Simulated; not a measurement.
# Simulated STM of H-type TaOSe, 2 layers, 3R stacking

Aim: Tersoff-Hamann images and vacuum spectra of H-type TaOSe, 2 layers, 3R stacking.

Program: an electronic-structure code. Level of theory: plane-wave DFT, LDA, built-in PAW, in the first sound run; inputs show where later runs differ. Results are calculated unless marked as measured.

### 1. Set-up

The cell holds 6 atoms: 2 Se, 2 Ta and 2 O. Cell: a = 3.247 Å, b = 3.247 Å, c = 49.765 Å, α = 90.0°, β = 90.0°, γ = 120.0°. Vacuum lies along c.

### 2. Relaxation

The starting cell is a guess, so the in-plane lattice and the atoms are relaxed first, with the slab cut off from its images along the normal.

File input.yaml:

```yaml
crystal:
  lattice:
    - [3.24706, 0.0, 0.0]
    - [-1.62353, 2.8120364476, 0.0]
    - [0.0, 0.0, 49.7645723048]
  atoms:
    - { symbol: Se, position: [0.3333333333, 0.6666666667, 0.405911255] }
    - { symbol: Ta, position: [0.0, 0.0, 0.4463410732], spin: 1.0 }
    - { symbol: O, position: [0.3333333333, 0.6666666667, 0.4698580751] }
    - { symbol: Se, position: [0.6666666667, 0.3333333333, 0.5301419249] }
    - { symbol: Ta, position: [0.3333333333, 0.6666666667, 0.5705717431], spin: 1.0 }
    - { symbol: O, position: [0.6666666667, 0.3333333333, 0.594088745] }
  periodic: [true, true, false]
magnetization:
  spin_polarized: true
kpoints:
  mp_grid: { grid: [10, 10, 1] }
hamiltonian:
  xc: lda
scf:
  occupations: { method: fermi_dirac, width: 0.05 }
  convergence: { dr2_threshold: 1.0e-09 }
relax:
  f_tol: 0.015
  max_steps: 90
  cell: {}
output:
  write_potential: true
  write_density: true
  volumetric_format: npy
```

Launch:

```
$ dft run input.yaml --threads 4 --pin off --max-ram 6144MiB --backend cpu --events-out ev --progress --plain --runs-dir out
```

Numbers of over 12 decimals in the logs are rounded to 6 here.

The program printed:

```text
Warning: relax.cell: scf.convergence.dr2_threshold = 1e-9 eV is looser than the 1.60005691663e-10 eV advised for a relaxation that steers and ends on the stress (1e-10 eV for each atom of the cell: 6, times the square of relax.cell.stress_2d_tol = 0.05 N/m over 19.4 Å (the atoms' height at the walk's start and 5 Å past either face), 2.582e-2 GPa, over a crystal's default 0.05). What an SCF threshold leaves in a stress goes as its square root, and in the free energy as the threshold itself, and one threshold admits the most on a small cell: [figures from the program's tests cut] Set scf.convergence.dr2_threshold to 1.60005691663e-10 eV or tighter. [rest of the remark cut]
Engine: dft, aarch64-unknown-linux-gnu
Pseudopotentials: kind: paw
Pseudopotential: Se, paw, valence charge 16, recommended cutoff 420 eV (normal), Se.paw
Pseudopotential: Ta, paw, valence charge 13, recommended cutoff 420 eV (normal), Ta.paw
Pseudopotential: O, paw, valence charge 6, recommended cutoff 420 eV (normal), O.paw
Functional definition: SPW92
  exchange = slater_x
  correlation = pw_c
Crystal: 6 atoms, lattice volume = 454.393 Å³
Basis set: ecut = 420 eV, 9083 PW (Γ)
Bands: 44, of which v1, the nominal top of the filled ones, is band 35 counted from 1 (34 counted from 0)
Symmetry: 6 space group operations
Space group: P3m1 (ITA 156), of the structure as read, at distance tolerance 7.7e-5 Å
Magnetic group: BNS 156.49 (UNI 1279), of the structure as read, at distance tolerance 7.7e-5 Å
k-points: 14 of 100 (time reversal used)
Non-local potential: Se, projectors of the file, l = 0: 2, l = 1: 2, l = 2: 3, l = 3: 1
Non-local potential: Ta, projectors of the file, l = 0: 3, l = 1: 2, l = 2: 2, l = 3: 1
Non-local potential: O, projectors of the file, l = 0: 2, l = 1: 2, l = 2: 1
PAW form: soft (Blöchl's): semilocal exchange-correlation on the pseudo side does not see the compensation charge
PAW frozen core: Se, regenerated for the run's functional, and the local potential with it (the file was generated under x = pbe(κ = 0.804, μ = 0.219515), c = pbe(β = 0.066725))
PAW frozen core: Ta, regenerated for the run's functional, and the local potential with it (the file was generated under x = pbe(κ = 0.804, μ = 0.219515), c = pbe(β = 0.066725))
PAW frozen core: O, regenerated for the run's functional, and the local potential with it (the file was generated under x = pbe(κ = 0.804, μ = 0.219515), c = pbe(β = 0.066725))
PAW one-centre angular grid: Se, 590 points (default); XC on 64 Gauss nodes
PAW one-centre angular grid: Ta, 590 points (default); XC on 64 Gauss nodes
PAW one-centre angular grid: O, 110 points (default); XC on 64 Gauss nodes
Initial density: superposition of atomic densities (neutral atoms: chi_scale 0, normalization atom)
Starting moments: Σ|m| = 2 μB on 2 of 6 sites
Initial wavefunctions: pseudopotential atomic-orbital guess
Functional: x = slater, c = lda
SCF iter   1: F=—  HF=-31247.323276 eV  |F-HF|=—  |Δ(HF+E_count)|=         —  Δρ=2.45e-2 (↑2.45e-2 ↓2.20e-2)  dr2=1.40e1  dr2_m=6.11e-2  M=1.658 μB ∫|m|=1.672 μB  β_m=0.30  ethr=3.10e-3  ⟨swp⟩=14.2  Hψ=7402  notcnv=0
Mixer restart at iter 1: flushing history
preconditioner: auto → LDOS  [metal: Δε(μ)=0.066 eV  Ē_g=8.270 eV  σ=0.050 eV  W_gap=0.32  n_scr=30 (ndim 8)  ℏωp=9.5 eV  f_vac=0.741  D(μ)=3.26/eV (n_scr^D=18)]
spin=Collinear: LDOS preconditioning applied to the charge; magnetization (m = ρ↑ − ρ↓) channel mixes plain (no charge-response kernel on spin).
SCF iter   2: F=—  HF=-31245.337102 eV  |F-HF|=—  |Δ(HF+E_count)|=    1.99e0  Δρ=1.41e-2 (↑1.41e-2 ↓1.22e-2)  dr2=5.07e0  dr2_m=3.06e-2  M=1.598 μB ∫|m|=1.618 μB  β_m=0.49  ethr=3.10e-3  ⟨swp⟩=2.8  Hψ=2199  notcnv=0  defer=72
SCF iter   3: F=—  HF=-31244.355544 eV  |F-HF|=—  |Δ(HF+E_count)|=   9.82e-1  Δρ=2.82e-3 (↑2.73e-3 ↓2.82e-3)  dr2=7.22e-2  dr2_m=6.74e-3  M=1.414 μB ∫|m|=1.438 μB  β_m=0.56  ethr=3.10e-3  ⟨swp⟩=3.7  Hψ=2476  notcnv=0  defer=72
SCF iter   4: F=—  HF=-31244.393356 eV  |F-HF|=—  |Δ(HF+E_count)|=         —  Δρ=1.83e-3 (↑1.83e-3 ↓1.60e-3)  dr2=4.78e-2  dr2_m=8.23e-3  M=1.240 μB ∫|m|=1.253 μB  β_m=0.56  ethr=1.03e-4  ⟨swp⟩=3.2  Hψ=2975  notcnv=0  defer=78
SCF iter   5: F=—  HF=-31244.391822 eV  |F-HF|=—  |Δ(HF+E_count)|=   1.53e-3  Δρ=9.52e-4 (↑9.52e-4 ↓7.50e-4)  dr2=1.12e-2  dr2_m=2.40e-3  M=1.216 μB ∫|m|=1.227 μB  β_m=0.78  ethr=6.83e-5  ⟨swp⟩=2.2  Hψ=1672  notcnv=0  defer=78
SCF iter   6: F=—  HF=-31244.392487 eV  |F-HF|=—  |Δ(HF+E_count)|=   6.65e-4  Δρ=2.34e-4 (↑2.34e-4 ↓2.29e-4)  dr2=1.96e-3  dr2_m=1.31e-4  M=1.184 μB ∫|m|=1.194 μB  β_m=0.68  ethr=1.60e-5  ⟨swp⟩=2.9  Hψ=1960  notcnv=0  defer=78
SCF iter   7: F=—  HF=-31244.392267 eV  |F-HF|=—  |Δ(HF+E_count)|=   2.20e-4  Δρ=1.05e-4 (↑8.80e-5 ↓1.05e-4)  dr2=4.66e-5  dr2_m=2.76e-5  M=1.176 μB ∫|m|=1.186 μB  β_m=0.79  ethr=2.81e-6  ⟨swp⟩=3.1  Hψ=2011  notcnv=0  defer=78
SCF iter   8: F=—  HF=-31244.392323 eV  |F-HF|=—  |Δ(HF+E_count)|=   5.63e-5  Δρ=5.13e-5 (↑4.64e-5 ↓5.13e-5)  dr2=9.33e-6  dr2_m=8.52e-6  M=1.169 μB ∫|m|=1.180 μB  β_m=0.90  ethr=6.66e-8  ⟨swp⟩=3.8  Hψ=2609  notcnv=0  defer=78
SCF iter   9: F=—  HF=-31244.392338 eV  |F-HF|=—  |Δ(HF+E_count)|=   1.53e-5  Δρ=1.32e-5 (↑1.32e-5 ↓1.19e-5)  dr2=4.92e-6  dr2_m=3.98e-7  M=1.164 μB ∫|m|=1.174 μB  β_m=0.83  ethr=1.33e-8  ⟨swp⟩=3.5  Hψ=2549  notcnv=0  defer=78
SCF iter  10: F=—  HF=-31244.392339 eV  |F-HF|=—  |Δ(HF+E_count)|=   5.26e-8  Δρ=5.99e-6 (↑5.74e-6 ↓5.99e-6)  dr2=5.23e-7  dr2_m=1.16e-7  M=1.163 μB ∫|m|=1.173 μB  β_m=0.91  ethr=7.02e-9  ⟨swp⟩=3.0  Hψ=2048  notcnv=0  defer=78
SCF iter  11: F=—  HF=-31244.392339 eV  |F-HF|=—  |Δ(HF+E_count)|=   2.48e-7  Δρ=1.92e-6 (↑1.91e-6 ↓1.92e-6)  dr2=2.25e-8  dr2_m=9.27e-9  M=1.162 μB ∫|m|=1.172 μB  β_m=0.90  ethr=7.47e-10  ⟨swp⟩=3.4  Hψ=2407  notcnv=0  defer=78
SCF iter  12: F=—  HF=-31244.392339 eV  |F-HF|=—  |Δ(HF+E_count)|=   1.36e-8  Δρ=4.37e-7 (↑4.37e-7 ↓4.37e-7)  dr2=2.02e-9  dr2_m=2.93e-10  M=1.162 μB ∫|m|=1.172 μB  β_m=0.89  ethr=3.22e-11  ⟨swp⟩=3.8  Hψ=2813  notcnv=0  defer=78
SCF iter  13: F=—  HF=-31244.392339 eV  |F-HF|=—  |Δ(HF+E_count)|=   3.20e-9  Δρ=1.74e-7 (↑1.74e-7 ↓1.61e-7)  dr2=2.09e-9  dr2_m=1.23e-11  M=1.162 μB ∫|m|=1.172 μB  β_m=0.82  ethr=2.89e-12  ⟨swp⟩=3.7  Hψ=2771  notcnv=0  defer=78
iter 14 did not close the SCF: its close was put off for the exchange–correlation potential of the local minority spin (scf_convergence_deferred on its scf_iter line)
[...]
relax step   6: F+E_penalty+E_count = -31246.17695362 eV  Δ(F+E_penalty+E_count) = -1.650e-3 eV  max|allowed force component| = 5.806e-2 eV/Å  Δτ_max = 0.0348 Å  P = -0.062 N/m  Ω = 429.233 Å³  energy of the carried Pulay correction = +1.302e-2 eV  fix = [c, alpha, beta]  reactions: c -0.000 N/m  (11 SCF iters, accepted)
[...]
relax step   7: F+E_penalty+E_count = -31246.17702252 eV  Δ(F+E_penalty+E_count) = -6.890e-5 eV  max|allowed force component| = 1.134e-2 eV/Å  Δτ_max = 0.0138 Å  P = +0.019 N/m  Ω = 429.404 Å³  energy of the carried Pulay correction = +1.293e-2 eV  fix = [c, alpha, beta]  reactions: c +0.000 N/m  (10 SCF iters, accepted)
[...]
relax step   8: F+E_penalty+E_count = -31246.16780387 eV  Δ(F+E_penalty+E_count) = +9.219e-3 eV  max|allowed force component| = 1.132e-2 eV/Å  Δτ_max = 0.0000 Å  P = -0.192 N/m  Ω = 429.404 Å³  fix = [c, alpha, beta]  reactions: c -0.000 N/m  stress off target by 1.92e-1 N/m on what of the cell is left free  SCF on the basis re-selected at this cell (its energy is not comparable with the rows above)  (9 SCF iters)
[...]
relax step   9: F+E_penalty+E_count = -31246.16812109 eV  Δ(F+E_penalty+E_count) = -3.172e-4 eV  max|allowed force component| = 1.914e-3 eV/Å  Δτ_max = 0.0040 Å  P = -0.006 N/m  Ω = 428.956 Å³  energy of the carried Pulay correction = +2.335e-4 eV  fix = [c, alpha, beta]  reactions: c -0.000 N/m  (10 SCF iters, accepted)
iter 1 solved again at ethr=9.90e-8 eV; its pass at ethr=3.10e-3 eV (dr2=6.93e-5 eV) is discarded
SCF iter   1: F=—  HF=-31246.167978 eV  |F-HF|=—  |Δ(HF+E_count)|=         —  Δρ=1.95e-6 (↑1.95e-6 ↓1.93e-6)  dr2=1.68e-8  dr2_m=4.03e-11  M=0.781 μB ∫|m|=0.785 μB  β_m=0.65  ethr=9.90e-8  ⟨swp⟩=7.5  Hψ=14204  notcnv=0
eigensolver tolerance schedule: the retry pair's looser diagonalisation over-reported the residual by 4115.06 of it (diagonalisation noise at 0.15 of the residual, at the tolerance the schedule requests for it); recorded, not acted on — ethr = c·dr2/N_el stays at c = 1.0e-1
preconditioner: auto → LDOS  [metal: Δε(μ)=0.014 eV  Ē_g=10.330 eV  σ=0.050 eV  W_gap=0.07  n_scr=26 (ndim 8)  ℏωp=10.5 eV  f_vac=0.763  D(μ)=6.62/eV (n_scr^D=26)]
spin=Collinear: LDOS preconditioning applied to the charge; magnetization (m = ρ↑ − ρ↓) channel mixes plain (no charge-response kernel on spin).
SCF iter   2: F=—  HF=-31246.167863 eV  |F-HF|=—  |Δ(HF+E_count)|=   1.15e-4  Δρ=6.59e-7 (↑6.59e-7 ↓6.45e-7)  dr2=6.17e-9  dr2_m=1.97e-11  M=0.781 μB ∫|m|=0.785 μB  β_m=0.51  ethr=2.40e-11  ⟨swp⟩=5.9  Hψ=4372  notcnv=0
SCF iter   3: F=—  HF=-31246.167863 eV  |F-HF|=—  |Δ(HF+E_count)|=  1.86e-10  Δρ=3.70e-7 (↑3.70e-7 ↓3.61e-7)  dr2=1.18e-9  dr2_m=9.26e-12  M=0.781 μB ∫|m|=0.785 μB  β_m=0.67  ethr=8.81e-12  ⟨swp⟩=3.0  Hψ=1808  notcnv=0
SCF iter   4: F=-31246.167863 eV  HF=-31246.167863 eV  |F-HF|=5.35e-10  |Δ(HF+E_count)|=  1.24e-10  Δρ=8.66e-8 (↑8.66e-8 ↓7.83e-8)  dr2=1.70e-10  dr2_m=1.34e-12  M=0.781 μB ∫|m|=0.785 μB  ethr=1.43e-12  ⟨swp⟩=14.1  Hψ=10188  notcnv=0
SCF 10 converged in 4 iterations: F = -31246.167863 eV  dr2 = 1.70e-10
relax step  10: F+E_penalty+E_count = -31246.16786299 eV  Δ(F+E_penalty+E_count) = +2.581e-4 eV  max|allowed force component| = 1.898e-3 eV/Å  Δτ_max = 0.0000 Å  P = -0.009 N/m  Ω = 428.956 Å³  fix = [c, alpha, beta]  reactions: c -0.000 N/m  stress off target by 8.60e-3 N/m on what of the cell is left free  SCF on the basis re-selected at this cell (its energy is not comparable with the rows above)  (4 SCF iters)
basis re-selected at this cell: Δ(F+E_penalty+E_count) = +2.581e-4 eV, ΔP = -0.003 N/m vs the last step (what re-selecting the basis moved, of the pressure what is left beyond the Pulay correction that the steps carried, after the strain that the cell walked since its last selection, with what the two solves' SCF thresholds leave and, on support functions, any second-order correction that the steps lacked; it is no m [...]
WARN: The output density's exchange-correlation potential varies sharply where the density is thin. Do not read a vacuum level from v_tot or v_xc, or from such a field of the output density. On a cell that repeats whose density bears no net charge and no dipole along the vacuum's axis use v_es (v_loc + v_h of the components); under efield.dipole_correction with no amplitude use v_es + v_field, which holds any externa [...]
SCF converged after 4 iterations
Magnetization: 0.7805 μB (35.3903 up, 34.6097 down)
Absolute magnetization: 0.7838 μB (∫|ρ↑−ρ↓|, with the PAW one-centre terms)
Spin contamination: 0.0010 ħ² per cell (⟨S²⟩ above its minimum at these occupations)
Per-site moments (μB) at R_I (Å): [(0.018901, 1.053945), (0.108352, 0.857578), (0.046428, 0.857578), (0.021023, 1.055150), (0.112557, 0.856629), (0.048785, 0.856629)]
Free energy (F): -31246.167863 eV
Harris-Foulkes:  -31246.167863 eV  (|F-HF|=5.35e-10)
Internal energy: -31246.115652 eV  (E = F + TS)
E sigma→0 (E₀):  -31246.141757 eV
Entropy (-TS):   -0.052211 eV (-8.702 meV/atom)
Fermi energy:    -5.549114 eV
--- Per-component energies (eV) ---
  E_band       = -2257.739724
  E_kinetic    = 1324.726074
  E_local      = -465401.001714  (includes V_loc(G=0)·N_el)
  E_nonlocal   = -1038.059492
  E_hartree    = 231766.667716
  E_xc         = -788.117122
  E_vxc        = -794.440576  (∫ρ·V_xc dr)
  E_paw        = -20245.705595  (= ΣΔE_a)
  E_vpaw       = 117.698201  (= ΣTr[D̂ρ^β])
  E_aug_tail   = 0.004189  (compensation charges beyond the density's cutoff)
  E_ewald      = 223130.223921
  E_core_change = 5.146373  (= ΣΔE_core)
  E_smearing   = -0.052211  (= −TS)
  E_closure    = -0.000000  (closes the sum)
  Σ components = -31246.167863   (vs F -31246.167863, Δ=0.00e0)
--- Forces (eV/Å), atoms counted from 1 ---
  atom   1  Se     0.00000000    -0.00000000    -0.00002373
  atom   2  Ta     0.00000000    -0.00000000    -0.00194386
  atom   3  O      0.00000000    -0.00000000     0.00099294
  atom   4  Se     0.00000000    -0.00000000     0.00001092
  atom   5  Ta     0.00000000    -0.00000000     0.00082225
  atom   6  O      0.00000000    -0.00000000    -0.00013183
  max |Σ_I F_I| component: 2.73e-4 eV/Å
--- 2D stress c σ (N/m, compression-positive) ---
       -0.008600       0.000000       0.000000
        0.000000      -0.008600      -0.000000
        0.000000      -0.000000      -0.000000
  P = ½ c Tr σ = -0.0086 N/m
--- Band table (eV; the first three rows and the last of 28) ---
  k-point 0 ↑: bands = [... 31 lower, -6.1537, -6.1429, -6.1429, -4.4938, -4.0824, -2.2032, -1.8547, -1.8547, ... 5 higher]
  k-point 1 ↑: bands = [... 31 lower, -6.7059, -6.3068, -6.2824, -4.5282, -4.3624, -2.4007, -2.2782, -2.2468, ... 5 higher]
  k-point 2 ↑: bands = [... 31 lower, -7.6180, -6.5685, -6.5398, -5.1755, -5.0992, -2.8178, -2.7504, -2.1239, ... 5 higher]
  k-point 13 ↓: bands = [... 31 lower, -9.2625, -7.6099, -7.5474, -5.5292, -5.4553, -3.1253, -3.0059, -1.6976, ... 5 higher]
  the weakly bound empty levels are not read free of the cell's end (no_gap_told)
--- Relaxed structure (8 steps of the walk, 8 accepted, 2 SCFs on fresh bases) ---
  F+E_penalty+E_count = -31246.16786299 eV   max|allowed force component| = 1.898e-3 eV/Å   (the final SCF, on the basis selected at the relaxed cell)
  cell:  # Å, volume = 428.9559 Å³
    - [3.154866, -3.411877624058174e-18, 0]
    - [-1.577433, 2.732194, 0]
    - [0, 0, 49.7645723048]
  atoms:
    - { symbol: Se, position: [0.333333, 0.666667, 0.415392] }
    - { symbol: Ta, position: [-1.5636554349259796e-17, -3.39234813079011e-17, 0.451396] }
    - { symbol: O, position: [0.333333, 0.666667, 0.471535] }
    - { symbol: Se, position: [0.666667, 0.333333, 0.528790] }
    - { symbol: Ta, position: [0.333333, 0.666667, 0.564878] }
    - { symbol: O, position: [0.666667, 0.333333, 0.584921] }
```

Run time: 5.6 min. Hardware: 4 threads of Arm Neoverse N1, shared host; peak memory 1.1 GiB; 22 min of CPU time.

Relaxation path:

| step | energy less that of the first step (eV) | largest force component (eV/Å) | volume (Å³) |
| --- | --- | --- | --- |
| 1 | 0.0000 | 3.2154 | 454.39 |
| 2 | -1.5790 | 1.1656 | 444.62 |
| 3 | -1.7487 | 0.2590 | 419.14 |
| 4 | -1.7826 | 0.0496 | 430.15 |
| 5 | -1.7830 | 0.0402 | 430.05 |
| 6 | -1.7846 | 0.0581 | 429.23 |
| 7 | -1.7847 | 0.0113 | 429.40 |
| 8* | -1.7755 | 0.0113 | 429.40 |
| 9 | -1.7758 | 0.0019 | 428.96 |
| 10* | -1.7755 | 0.0019 | 428.96 |

Relaxation steps marked * repeat the geometry before them on a plane-wave basis chosen anew for their cell, so energy and pressure can jump there.

Forces are held to the 6 operations that the run works with; a distortion that breaks them can't arise in this run.

| cell as run | before | after | change |
| --- | --- | --- | --- |
| a (Å) | 3.247 | 3.155 | -2.8 % |
| b (Å) | 3.247 | 3.155 | -2.8 % |

The atoms that moved most (Å, along periodic axes as changes of fractional coordinates times the final cell, across vacuum about the mean position):

| atom | dx | dy | dz | length |
| --- | --- | --- | --- | --- |
| Se1 | 0.000 | 0.000 | 0.472 | 0.472 |
| O6 | 0.000 | 0.000 | -0.456 | 0.456 |
| Ta5 | 0.000 | 0.000 | -0.283 | 0.283 |
| Ta2 | 0.000 | 0.000 | 0.252 | 0.252 |
| O3 | 0.000 | 0.000 | 0.083 | 0.083 |
| Se4 | 0.000 | 0.000 | -0.067 | 0.067 |

Final coordinates:

```xyz
6
Lattice="3.1549 0.0000 0.0000 -1.5774 2.7322 0.0000 0.0000 0.0000 49.7646" Properties=species:S:1:pos:R:3
Se    0.0000    1.8215   20.6718
Ta    0.0000    0.0000   22.4635
O     0.0000    1.8215   23.4657
Se    1.5774    0.9107   26.3150
Ta    0.0000    1.8215   28.1109
O     1.5774    0.9107   29.1084
```

Numbers from this step:

```yaml
energy_at_zero_smearing: -31246.1418 eV
total_moment: 0.7805 μB
site_moments: 0.01890, 0.1084, 0.04643, 0.02102, 0.1126, 0.04878 μB
```

Site moment by atom:

| atom | site moment (μB) |
| --- | --- |
| Se1 | 0.019 |
| Ta2 | 0.108 |
| O3 | 0.046 |
| Se4 | 0.021 |
| Ta5 | 0.113 |
| O6 | 0.049 |

The lattice constant a goes from 3.247 to 3.155 Å.

[end of part 1 of 3]

[Logs are printed without paths, hosts, clocks, repeated set-up lines and the standing remarks that a program may print on its own settings, such as how far it seeks lower states.]

[Hosts, paths, dates, database ids (printed as entryN), source tags and the programs' standing remarks are cut or masked in the printed files.]
